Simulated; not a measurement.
# C(111) slab, H on the bottom face (63 atoms): cheaper and dearer calculations compared, part 3 of 3

Aim: see how far forces and energy of C(111) slab, H on the bottom face (63 atoms) move when the settings change, and what each change costs. A setting counts as converged where the r.m.s. difference of forces stays under 1 % of the r.m.s. force.

Kohn-Sham DFT, PBE+D3(BJ), PAW (set soft_2), plane waves.

The cell: 54 C and 9 H. The main run has no spin polarisation.

So far. Step 7 (Γ point alone): Forces differ from the reference by 149 meV/Å r.m.s., 9.3 % of their size, far over a tolerance of 1 %; the energy by +126 meV/atom. The setting is coarser than the default on purpose. Step 8 (Functional BLYP+D3(BJ)): Forces differ from the reference by 94 meV/Å r.m.s., 5.9 % of their size.

## Step 10: The reference in detail (continued)

ELF in the ca plane at fractional y = 0.001, with atoms of C and H within 0.2 Å of it. It is the smooth field of the valence electrons, not physical close to the nuclei.

Ten even steps from '0' (0.00 × 1e-1) to '9' (9.94 × 1e-1), each cell a mean:
```
00000000000279997355101110154478630000000000
00000000000025665686225652257765200000000000
00000000000000001464347974356420000000000000
00000000000001222565336863356642100000000000
00000000000037987576212321257677530000000000
00000000000279998224100000143168852000000000
00000000000169998455100110145478741000000000
00000000000014665686224652257765210000000000
00000000000000001465447985456520000000000000
00000000000001222576336874356642000000000000
00000000000158997676212321157677531000000000
00000000000289998225100000143168863000000000
00000000000269998345101110155378752000000000
00000000000024655676224652257765320000000000
00000000000000001465347974356521000000000000
00000000000001222575336863357631000000000000
00000000000158987676212321257676410000000000
00000000000389998234100000142168741000000000
```
Columns run along c (17.7 Å), rows up along a (7.6 Å). Atoms in or near the plane, at fractional coordinates: C at (0.40, 0.33), C at (0.66, 0.33), C at (0.40, 0.67), C at (0.66, 0.67), C at (0.40, 0.00), C at (0.66, 0.00), H at (0.34, 0.34), H at (0.34, 0.66), H at (0.34, 0.00).

Mean intrinsic-atomic-orbital charges: C -0.03, H +0.16 e. Charges this small depend on the projection, at times even in sign. By these charges the region 'hydrogen' has given 1.4 e to 'slab'; where the regions aren't neutral units, this includes their ionic charge. Within 0.4 eV of the Fermi level the largest share is C p (87 % of the projected weight). The potential slopes across the vacuum by 0.33 eV/Å: the slab bears a dipole, and with periodic images along the normal there is no flat vacuum level to read.

## Step 11: Distances and neighbours

Bonds and neighbours are counted at the geometry of the runs.

Normalised to the volume that the atoms fill. g(r), total and by pair (bins of 0.2 Å):

| r (Å) | total | C-C | C-H | H-H |
| --- | --- | --- | --- | --- |
| 1.00 | 0.41 | 0.00 | 1.69 | 0.00 |
| 1.20 | 0.18 | 0.00 | 0.74 | 0.00 |
| 1.40 | 0.21 | 0.29 | 0.00 | 0.00 |
| 1.60 | 3.00 | 4.08 | 0.00 | 0.00 |
| 1.80 | 0.00 | 0.00 | 0.00 | 0.00 |
| 2.00 | 0.02 | 0.00 | 0.07 | 0.00 |
| 2.20 | 0.43 | 0.00 | 1.76 | 0.00 |
| 2.40 | 0.77 | 0.90 | 0.00 | 5.60 |
| 2.60 | 2.90 | 3.56 | 0.26 | 10.48 |
| 2.80 | 0.55 | 0.08 | 2.00 | 0.00 |
| 3.00 | 2.09 | 2.84 | 0.00 | 0.00 |
| 3.20 | 0.07 | 0.00 | 0.29 | 0.00 |
| 3.40 | 0.29 | 0.03 | 1.12 | 0.00 |
| 3.60 | 0.65 | 0.87 | 0.08 | 0.00 |
| 3.80 | 0.89 | 1.17 | 0.13 | 0.00 |
| 4.00 | 0.50 | 0.53 | 0.45 | 0.00 |
| 4.20 | 0.33 | 0.02 | 1.29 | 0.00 |
| 4.40 | 1.99 | 2.36 | 0.59 | 5.34 |
| 4.60 | 1.07 | 1.22 | 0.73 | 0.00 |
| 4.80 | 0.02 | 0.01 | 0.04 | 0.00 |
| 5.00 | 0.90 | 0.88 | 0.74 | 3.59 |
| 5.20 | 1.05 | 1.14 | 0.84 | 0.43 |
| 5.40 | 0.46 | 0.30 | 0.99 | 0.00 |
| 5.60 | 0.83 | 1.06 | 0.24 | 0.00 |
| 5.80 | 0.44 | 0.57 | 0.07 | 0.00 |
| 6.00 | 0.16 | 0.02 | 0.60 | 0.00 |
| 6.20 | 0.41 | 0.30 | 0.77 | 0.00 |
| 6.40 | 0.80 | 0.83 | 0.79 | 0.00 |

Bonds by pair of elements; cutoffs follow the first minimum of g(r), held within bounds set by covalent radii, and pairs that aren't listed don't count as bonded:

```csv
pair A-B,cutoff (Å),bonds,mean length (Å),spread (Å),shortest (Å),B about A,A about B
C-C,1.85,99,1.54,0.027,1.48,3.67,3.67
C-H,1.34,9,1.08,0.034,1.02,0.167,1
```

How many atoms have how many bonded neighbours:

```
element  mean  1  3   4
      C  3.83  0  9  45
      H     1  9  0   0
```

Bond angles, per cent of each kind in bins of 5°:

```csv
angle (°),C-C-C,C-C-H
100–105,0.7,7.4
105–110,61.9,51.9
110–115,37.4,40.7
```

Bond angles (no mean is given where the spread exceeds 20°):

| angle | count | mean (°) | spread (°) |
| --- | --- | --- | --- |
| C-C-C | 270 | 110 | 1.7 |
| C-C-H | 27 | 109 | 2.2 |

Bond length by coordination (bonds to H left out):

| element | coordination | atoms | mean bond length (Å) |
| --- | --- | --- | --- |
| C | 3 | 9 | 1.54 |
| C | 4 | 45 | 1.54 |

With the cutoffs above, 83 % of C atoms have 4 and all H atoms have 1 bonded neighbour. The C-C-C angle averages 110° with a spread of 1.7°.

Local excerpt of 13 atoms (numbers count through the whole input) about C35, which has 3 bonded neighbours where the commonest count for C is 4; x, y, z are measured from there.

```
atom      x      y      z  distance (Å)  bonds  intrinsic-atomic-orbital charge (e)     Fx     Fy  Fz (eV/Å)
 C35   0.00   0.00   0.00          0.00      3                                 0.01   0.31   0.51      -4.32
 C36   0.04  -1.45  -0.45          1.52      4                                -0.02  -1.18  -0.43       4.05
 C24   1.27   0.72  -0.49          1.54      4                                -0.02  -0.37   0.03       4.72
 C54  -1.26   0.75  -0.49          1.55      4                                -0.02   0.21  -0.91       4.03
 C17  -2.50  -0.01   0.03          2.50      3                                -0.01  -0.48   0.17      -4.20
 C33   0.01  -1.45  -2.04          2.51      4                                 0.06   0.90  -0.76      -0.52
 C29  -1.24  -2.20   0.02          2.52      3                                -0.02   0.10  -0.73      -3.61
 C23   1.25   2.19   0.03          2.52      3                                -0.03   0.76  -0.80      -4.36
 C53  -1.28   2.17   0.05          2.52      3                                -0.05   0.84  -0.01      -3.96
  C5   2.53   0.00   0.04          2.53      3                                -0.04  -0.05   0.31      -4.01
 C51  -1.24   0.72  -2.08          2.53      4                                 0.03   0.52   0.41       0.82
 C21   1.30   0.71  -2.05          2.53      4                                 0.03  -0.78  -0.31       0.21
 C47   1.27  -2.20   0.01          2.54      3                                 0.00   0.71   0.69      -4.10
```

The column of bonds counts only the pairs C-C within 1.85 Å, C-H within 1.34 Å; other neighbours, such as metal atoms beside each other in a compound, aren't counted, and periodic images can show an atom twice.

## Step 12: Summary of results

```
free energy per atom        : -217.0508 eV/atom
r.m.s. force component      : 1.609 eV/Å
wall time of the 7 DFT runs : 4.1 min
```

Tightening the reference moves its forces by 9.0e-4 % with the preset high at the same cutoff, within the tolerance. No finished run tests a higher cutoff or a denser k-mesh on its own, so convergence there is open, and in a cell without a clear gap sampling can be the largest error. Of the other numerical variants, Γ point alone (9.3 %) lies over 1 %. Among the changes of functional, dispersion, potentials or spin set against this reference, functional BLYP+D3(BJ) moves the forces most, by 94 meV/Å r.m.s. (5.9 %).

12 levels are partly filled, by over 2 % (on the run's k-points): at this level the cell shows no clear gap. Levels of broken or missing bonds inside a gap of the host would look the same. With the cutoffs above, 83 % of C atoms have 4 and all H atoms have 1 bonded neighbour.

**Limits.** The geometry was built by rule, was displaced at random and isn't relaxed at this level: its force components are 1.6 eV/Å r.m.s. The slab bears a dipole and has periodic images along its normal, so a spurious field crosses the vacuum.

Wall times in the study that this comes from, which may hold more runs than are used here (HC6, 63 atoms), all on 4 threads of Arm Neoverse V2, shared host:

| run | level | k-mesh | cutoff | runs | wall time |
| --- | --- | --- | --- | --- | --- |
| SCF and DOS | PBE+D3(BJ) | 2×2×1 | 420 eV | 2 | 31 to 32 s each |
| SCF and DOS | PBE | 2×2×1 | 420 eV | 1 | 31 s |
| SCF and DOS | revPBE+D3(BJ) | 2×2×1 | 420 eV | 1 | 31 s |
| SCF and DOS | PBE+D3(BJ) | 2×2×1 | 820 eV | 1 | 80 s |
| SCF and DOS (altered settings) | PBE+D3(BJ) | 1×1×1 | 420 eV | 1 | 11 s |
| SCF and DOS | BLYP+D3(BJ) | 2×2×1 | 420 eV | 1 | 33 s |

[Logs are printed without paths, hosts, clocks, repeated set-up lines and the standing remarks that a program may print on its own settings, such as how far it seeks lower states.]

[Hosts, paths, dates, database ids (printed as entryN), source tags and the programs' standing remarks are cut or masked in the printed files.]
